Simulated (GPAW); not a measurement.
```json
{"subject": "2H-VSSe monolayer in an electric field", "lattice_ang": [[3.2647, 0.0, 0.0], [-1.6324, 2.8273, 0.0], [0.0, 0.0, 21.0884]], "atoms": [["Se", 0.3333, 0.6667, 0.4268], ["V", 1.0, 1.0, 0.5056], ["S", 0.3333, 0.6667, 0.5732]], "method": "GPAW, PAW setups; slab in vacuum (and 2 further levels or steps)", "program": "GPAW 26.7.0", "settings_of_one_run": "mode pw, cutoff 400 eV, PBE, k mesh (12, 12), fermi-dirac smearing, smearing width 0.05 eV, nbands 160, dipole on, probe 6.8 Å, vac 9 Å, collinear spin, starting moments 0 1 0 μB", "cost": "9 runs, 45 min in all on 1 thread of Arm Neoverse V1, shared host (the runs of this entry)", "notes": "The relaxation of atoms and cell ran in a fully periodic cell without the dipole layer, so the atoms of this polar layer felt a small spurious field. One magnetic start was tried; another order may lie lower. The layer’s cell and atoms come from the relaxation; spin-orbit coupling and temperature are left out.", "results": {"work_function_upper_and_lower_face": "5.808 and 5.376 eV", "dipole_along_the_normal": "-0.0220 e Å", "induced_dipole_per_field": "0.269 e Å per V/Å", "out_of_plane_polarisability_per_area_alpha_eps_0_a": "5.28 Å"}}
```

[Logs are printed without paths, hosts, clocks, repeated set-up lines and the standing remarks that a program may print on its own settings, such as how far it seeks lower states.]

[Hosts, paths, dates, database ids (printed as entryN), source tags and the programs' standing remarks are cut or masked in the printed files.]
